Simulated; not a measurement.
# Stretching the linear K chain, part 2 of 3

Wanted: energy, moment and open channels of the linear K chain from 12 % compression to 30 % stretch.

DFT PBE, plane waves, PAW; relaxation of a chain's period (the session's first sound run).

So far, conductance of the lead as this run defines it (G₀): step 3 (At a set period, period over the relaxed period 0.88 …) 1.000.

## (4) At a set period, period over the relaxed period 0.92, k-mesh 1×1×21

Level of this step: DFT PBE, plane waves, PAW; channels and complex bands of a perfect chain.

The period is set to 0.92 times the relaxed one: shorter bonds widen the bands.

The cell differs from the one that the last finished run ended in (c 3.768 → 3.939 Å).

input.yaml

```yaml
crystal:
  lattice:
    - [7.5, 0.0, 0.0]
    - [0.0, 7.5, 0.0]
    - [0.0, 0.0, 3.9393781946]
  atoms:
    - { symbol: K, position: [0.5, 0.5, 0.0], spin: 0.5 }
magnetization:
  spin_polarized: true
kpoints:
  mp_grid: { grid: [1, 1, 21] }
scf:
  occupations: { method: fermi_dirac, width: 0.05 }
hamiltonian:
  xc: pbe
output:
  transmission:
    e_range: [-2, 2]
    de: 0.035
    kmesh: [1, 1]
    reduced_basis: true
    leads: [[0, 0]]
  stress: true
```

On the command line:

```sh
dft run input.yaml --threads 4 --pin off --max-ram 8192MiB --backend cpu --events-out ev --progress --plain --runs-dir out
```

Numbers of over 12 decimals in the logs are rounded to 6 here.

What it wrote:

```text
[...]
Crystal: 1 atoms, lattice volume = 221.590 Å³
Basis set: ecut = 420 eV, 4333 PW (Γ)
Bands: 9, of which v1, the nominal top of the filled ones, is band 5 counted from 1 (4 counted from 0)
Symmetry: 16 space group operations
[...]
k-points: 11 of 21
[...]
Starting moments: Σ|m| = 0.5 μB on 1 of 1 site
[...]
--- Transmission ---
  basis      : 497 plane waves across, 5 finite elements along
  points     : 1, standing for a mesh of 1 x 1
[...]
crystal 0  : K1, at the sites [0, 0], period 3.9394 Å: whole cells are its period
[...]
filled         : 11.3 meV under the level at which it is neutral
    channels       : 1.000000e0 up, 1.000000e0 down
[...]
[key lines of the parts left out:]
SCF converged after 11 iterations
Magnetization: 0.0000 μB (4.5000 up, 4.5000 down)
Free energy (F): -1537.550682 eV
Fermi energy:    -1.347496 eV
P = ⅓ Tr σ = -0.2245 GPa (-2.245 kbar)
```

Elapsed: 17 s, on 4 threads of Arm Neoverse V2, shared host; peak memory 0.44 GiB; 55 s of CPU time.

At the computed energy nearest the Fermi level there are 1 spin-up and 1 spin-down channels, and the thermal average gives 1.000 G₀.

## (5) The chain at a fixed length, period over the relaxed period 0.96, k-mesh 1×1×20

The period is set to 0.96 times the relaxed one: shorter bonds widen the bands.

The cell differs from the one that the last finished run ended in (c 3.939 → 4.111 Å).

Edit input.yaml of step 4 so:

```diff
@@ -4,3 +4,3 @@
     - [0.0, 7.5, 0.0]
-    - [0.0, 0.0, 3.9393781946]
+    - [0.0, 0.0, 4.1106555074]
   atoms:
@@ -10,3 +10,3 @@
 kpoints:
-  mp_grid: { grid: [1, 1, 21] }
+  mp_grid: { grid: [1, 1, 20] }
 scf:
```

What it wrote:

```text
[...]
Crystal: 1 atoms, lattice volume = 231.224 Å³
Basis set: ecut = 420 eV, 4509 PW (Γ)
Bands: 9, of which v1, the nominal top of the filled ones, is band 5 counted from 1 (4 counted from 0)
Symmetry: 16 space group operations
[...]
k-points: 11 of 20
[...]
Starting moments: Σ|m| = 0.5 μB on 1 of 1 site
[...]
--- Transmission ---
  basis      : 497 plane waves across, 6 finite elements along
  points     : 1, standing for a mesh of 1 x 1
[...]
crystal 0  : K1, at the sites [0, 0], period 4.1107 Å: whole cells are its period
[...]
filled         : 0.5 meV over the level at which it is neutral
    channels       : 1.000000e0 up, 1.000000e0 down
[...]
[key lines of the parts left out:]
SCF converged after 12 iterations
Magnetization: -0.0000 μB (4.5000 up, 4.5000 down)
Free energy (F): -1537.566477 eV
Fermi energy:    -1.407336 eV
P = ⅓ Tr σ = -0.2784 GPa (-2.784 kbar)
```

Elapsed: 20 s, on 4 threads; peak memory 0.42 GiB.

At the computed energy nearest the Fermi level there are 1 spin-up and 1 spin-down channels, and the thermal average gives 1.000 G₀.

## (6) The chain at a fixed length, period over the relaxed period 1, k-mesh 1×1×19

The period is set to 1.0 times the relaxed one, as the point of reference.

Edit input.yaml of step 5 so:

```diff
@@ -4,3 +4,3 @@
     - [0.0, 7.5, 0.0]
-    - [0.0, 0.0, 4.1106555074]
+    - [0.0, 0.0, 4.2819328202]
   atoms:
@@ -10,3 +10,3 @@
 kpoints:
-  mp_grid: { grid: [1, 1, 20] }
+  mp_grid: { grid: [1, 1, 19] }
 scf:
```

What it wrote:

```text
[...]
Crystal: 1 atoms, lattice volume = 240.859 Å³
Basis set: ecut = 420 eV, 4679 PW (Γ)
Bands: 9, of which v1, the nominal top of the filled ones, is band 5 counted from 1 (4 counted from 0)
Symmetry: 16 space group operations
[...]
k-points: 10 of 19
[...]
Starting moments: Σ|m| = 0.5 μB on 1 of 1 site
[...]
--- Transmission ---
  basis      : 497 plane waves across, 6 finite elements along
  points     : 1, standing for a mesh of 1 x 1
[...]
crystal 0  : K1, at the sites [0, 0], period 4.2819 Å: whole cells are its period
[...]
filled         : 12.2 meV over the level at which it is neutral
    channels       : 1.000000e0 up, 1.000000e0 down
[...]
[key lines of the parts left out:]
SCF converged after 12 iterations
Magnetization: -0.0000 μB (4.5000 up, 4.5000 down)
Free energy (F): -1537.571788 eV
Fermi energy:    -1.456911 eV
P = ⅓ Tr σ = -0.3192 GPa (-3.192 kbar)
```

Run time: 18 s. Hardware: 4 threads; peak memory 0.42 GiB.

Open channels of the lead against energy, zero at the Fermi level:

```
energy (eV)  spin up  spin down
     -0.600        0          0
     -0.495        1          1
     -0.390        1          1
     -0.285        1          1
     -0.215        1          1
     -0.110        1          1
     -0.005        1          1
      0.100        1          1
      0.205        1          1
      0.310        1          1
      0.415        1          1
      0.485        1          1
      0.590        1          1
      0.695        1          1
      0.800        1          1
      0.905        1          1
      1.010        1          1
      1.115        1          1
      1.185        1          1
      1.290        1          1
      1.395        1          1
      1.500        0          0
      1.605        0          0
      1.710        1          1
      1.815        1          1
      1.885        1          1
```

At the computed energy nearest the Fermi level there are 1 spin-up and 1 spin-down channels, and the thermal average gives 1.000 G₀.

## (7) The chain at a fixed length, period over the relaxed period 1.04, k-mesh 1×1×18

The period is set to 1.04 times the relaxed one: longer bonds narrow the bands.

The cell differs from the one that the last finished run ended in (c 4.282 → 4.453 Å).

Edit input.yaml of step 6 so:

```diff
@@ -4,3 +4,3 @@
     - [0.0, 7.5, 0.0]
-    - [0.0, 0.0, 4.2819328202]
+    - [0.0, 0.0, 4.453210133]
   atoms:
@@ -10,3 +10,3 @@
 kpoints:
-  mp_grid: { grid: [1, 1, 19] }
+  mp_grid: { grid: [1, 1, 18] }
 scf:
```

What it wrote:

```text
[...]
Crystal: 1 atoms, lattice volume = 250.493 Å³
Basis set: ecut = 420 eV, 4959 PW (Γ)
Bands: 9, of which v1, the nominal top of the filled ones, is band 5 counted from 1 (4 counted from 0)
Symmetry: 16 space group operations
[...]
k-points: 10 of 18
[...]
Starting moments: Σ|m| = 0.5 μB on 1 of 1 site
[...]
--- Transmission ---
  basis      : 497 plane waves across, 6 finite elements along
  points     : 1, standing for a mesh of 1 x 1
[...]
crystal 0  : K1, at the sites [0, 0], period 4.4532 Å: whole cells are its period
[...]
filled         : 5.6 meV over the level at which it is neutral
    channels       : 1.000000e0 up, 1.000000e0 down
[...]
[key lines of the parts left out:]
SCF converged after 11 iterations
Magnetization: 0.0000 μB (4.5000 up, 4.5000 down)
Free energy (F): -1537.568849 eV
Fermi energy:    -1.516060 eV
P = ⅓ Tr σ = -0.3490 GPa (-3.490 kbar)
```

Run time: 17 s. Hardware: 4 threads; peak memory 0.42 GiB; 57 s of CPU time.

At the computed energy nearest the Fermi level there are 1 spin-up and 1 spin-down channels, and the thermal average gives 1.000 G₀. The change of length costs 0.003 eV a cell and leaves no moment.

## (8) The chain at a fixed length, period over the relaxed period 1.08, k-mesh 1×1×18

The period is set to 1.08 times the relaxed one: longer bonds narrow the bands.

The cell differs from the one that the last finished run ended in (c 4.453 → 4.624 Å).

Edit input.yaml of step 7 so:

```diff
@@ -4,3 +4,3 @@
     - [0.0, 7.5, 0.0]
-    - [0.0, 0.0, 4.453210133]
+    - [0.0, 0.0, 4.6244874458]
   atoms:
```

What it wrote:

```text
[...]
Crystal: 1 atoms, lattice volume = 260.127 Å³
Basis set: ecut = 420 eV, 5111 PW (Γ)
Bands: 9, of which v1, the nominal top of the filled ones, is band 5 counted from 1 (4 counted from 0)
Symmetry: 16 space group operations
[...]
k-points: 10 of 18
[...]
Starting moments: Σ|m| = 0.5 μB on 1 of 1 site
[...]
--- Transmission ---
  basis      : 497 plane waves across, 6 finite elements along
  points     : 1, standing for a mesh of 1 x 1
[...]
crystal 0  : K1, at the sites [0, 0], period 4.6245 Å: whole cells are its period
[...]
filled         : 5.4 meV over the level at which it is neutral
    channels       : 1.000000e0 up, 1.000000e0 down
[...]
[key lines of the parts left out:]
SCF converged after 11 iterations
Magnetization: 0.0000 μB (4.5000 up, 4.5000 down)
Free energy (F): -1537.558917 eV
Fermi energy:    -1.561747 eV
P = ⅓ Tr σ = -0.3689 GPa (-3.689 kbar)
```

Wall time 17 s (4 threads); peak memory 0.42 GiB.

At the computed energy nearest the Fermi level there are 1 spin-up and 1 spin-down channels, and the thermal average gives 1.000 G₀. The change of length costs 0.013 eV a cell and leaves no moment.

## (9) At a set period, period over the relaxed period 1.13, k-mesh 1×1×17

The period is set to 1.13 times the relaxed one: longer bonds narrow the bands.

The cell differs from the one that the last finished run ended in (c 4.624 → 4.839 Å).

Edit input.yaml of step 8 so:

```diff
@@ -4,3 +4,3 @@
     - [0.0, 7.5, 0.0]
-    - [0.0, 0.0, 4.6244874458]
+    - [0.0, 0.0, 4.8385840868]
   atoms:
@@ -10,3 +10,3 @@
 kpoints:
-  mp_grid: { grid: [1, 1, 18] }
+  mp_grid: { grid: [1, 1, 17] }
 scf:
```

What it wrote:

```text
[...]
Crystal: 1 atoms, lattice volume = 272.170 Å³
Basis set: ecut = 420 eV, 5297 PW (Γ)
Bands: 9, of which v1, the nominal top of the filled ones, is band 5 counted from 1 (4 counted from 0)
Symmetry: 16 space group operations
[...]
k-points: 9 of 17
[...]
Starting moments: Σ|m| = 0.5 μB on 1 of 1 site
[...]
--- Transmission ---
  basis      : 497 plane waves across, 6 finite elements along
  points     : 1, standing for a mesh of 1 x 1
[...]
crystal 0  : K1, at the sites [0, 0], period 4.8386 Å: whole cells are its period
[...]
filled         : 1.9 meV under the level at which it is neutral
    channels       : 1.000000e0 up, 1.000000e0 down
[...]
[key lines of the parts left out:]
SCF converged after 12 iterations
Magnetization: -0.0000 μB (4.5000 up, 4.5000 down)
Free energy (F): -1537.539940 eV
Fermi energy:    -1.617601 eV
P = ⅓ Tr σ = -0.3836 GPa (-3.836 kbar)
```

Wall time 16 s (4 threads); peak memory 0.42 GiB.

The open channels of the lead by energy, zero at the Fermi level:

```
energy (eV)  spin up  spin down
     -0.495        0          0
     -0.390        1          1
     -0.285        1          1
     -0.215        1          1
     -0.110        1          1
     -0.005        1          1
      0.100        1          1
      0.205        1          1
      0.310        1          1
      0.415        1          1
      0.485        1          1
      0.590        1          1
      0.695        1          1
      0.800        1          1
      0.905        1          1
      1.010        1          1
      1.115        1          1
      1.185        1          1
      1.290        1          1
      1.395        1          1
      1.500        1          1
      1.605        1          1
      1.710        1          1
      1.815        1          1
      1.885        1          1
```

At the computed energy nearest the Fermi level there are 1 spin-up and 1 spin-down channels, and the thermal average gives 1.000 G₀. The change of length costs 0.033 eV a cell and leaves no moment.

## (10) At a set period, period over the relaxed period 1.2, k-mesh 1×1×16

The period is set to 1.2 times the relaxed one: longer bonds narrow the bands.

The cell differs from the one that the last finished run ended in (c 4.839 → 5.138 Å).

Edit input.yaml of step 9 so:

```diff
@@ -4,3 +4,3 @@
     - [0.0, 7.5, 0.0]
-    - [0.0, 0.0, 4.8385840868]
+    - [0.0, 0.0, 5.1383193842]
   atoms:
@@ -10,3 +10,3 @@
 kpoints:
-  mp_grid: { grid: [1, 1, 17] }
+  mp_grid: { grid: [1, 1, 16] }
 scf:
```

What it wrote:

```text
[...]
Crystal: 1 atoms, lattice volume = 289.030 Å³
Basis set: ecut = 420 eV, 5689 PW (Γ)
Bands: 9, of which v1, the nominal top of the filled ones, is band 5 counted from 1 (4 counted from 0)
Symmetry: 16 space group operations
[...]
k-points: 9 of 16
[...]
Starting moments: Σ|m| = 0.5 μB on 1 of 1 site
[...]
--- Transmission ---
  basis      : 497 plane waves across, 7 finite elements along
  points     : 1, standing for a mesh of 1 x 1
[...]
crystal 0  : K1, at the sites [0, 0], period 5.1383 Å: whole cells are its period
[...]
filled         : 2.5 meV over the level at which it is neutral
    channels       : 1.000000e0 up, 1.000000e0 down
[...]
[key lines of the parts left out:]
SCF converged after 13 iterations
Magnetization: 0.0000 μB (4.5000 up, 4.5000 down)
Free energy (F): -1537.505385 eV
Fermi energy:    -1.669443 eV
P = ⅓ Tr σ = -0.3907 GPa (-3.907 kbar)
```

It took 19 s on 4 threads; peak memory 0.42 GiB; 65 s of CPU time.

At the computed energy nearest the Fermi level there are 1 spin-up and 1 spin-down channels, and the thermal average gives 1.000 G₀. The change of length costs 0.068 eV a cell and leaves no moment.

## (11) At a set period, period over the relaxed period 1.3, k-mesh 1×1×15

The period is set to 1.3 times the relaxed one: longer bonds narrow the bands.

The cell differs from the one that the last finished run ended in (c 5.138 → 5.567 Å).

Edit input.yaml of step 10 so:

```diff
@@ -4,3 +4,3 @@
     - [0.0, 7.5, 0.0]
-    - [0.0, 0.0, 5.1383193842]
+    - [0.0, 0.0, 5.5665126662]
   atoms:
@@ -10,3 +10,3 @@
 kpoints:
-  mp_grid: { grid: [1, 1, 16] }
+  mp_grid: { grid: [1, 1, 15] }
 scf:
```

What it wrote:

```text
[...]
Crystal: 1 atoms, lattice volume = 313.116 Å³
Basis set: ecut = 420 eV, 6179 PW (Γ)
Bands: 9, of which v1, the nominal top of the filled ones, is band 5 counted from 1 (4 counted from 0)
Symmetry: 16 space group operations
[...]
k-points: 8 of 15
[...]
Starting moments: Σ|m| = 0.5 μB on 1 of 1 site
[...]
--- Transmission ---
  basis      : 497 plane waves across, 7 finite elements along
  points     : 1, standing for a mesh of 1 x 1
[...]
crystal 0  : K1, at the sites [0, 0], period 5.5665 Å: whole cells are its period
[...]
filled         : 6.8 meV over the level at which it is neutral
    channels       : 1.000000e0 up, 1.000000e0 down
[...]
[key lines of the parts left out:]
SCF converged after 14 iterations
Magnetization: -0.0000 μB (4.5000 up, 4.5000 down)
Free energy (F): -1537.448839 eV
Fermi energy:    -1.728682 eV
P = ⅓ Tr σ = -0.3830 GPa (-3.830 kbar)
```

Run time: 16 s. Hardware: 4 threads; peak memory 0.44 GiB.

(Part 2 of 3 ends here.)

[Logs are printed without paths, hosts, clocks, repeated set-up lines and the standing remarks that a program may print on its own settings, such as how far it seeks lower states.]

[Hosts, paths, dates, database ids (printed as entryN), source tags and the programs' standing remarks are cut or masked in the printed files.]
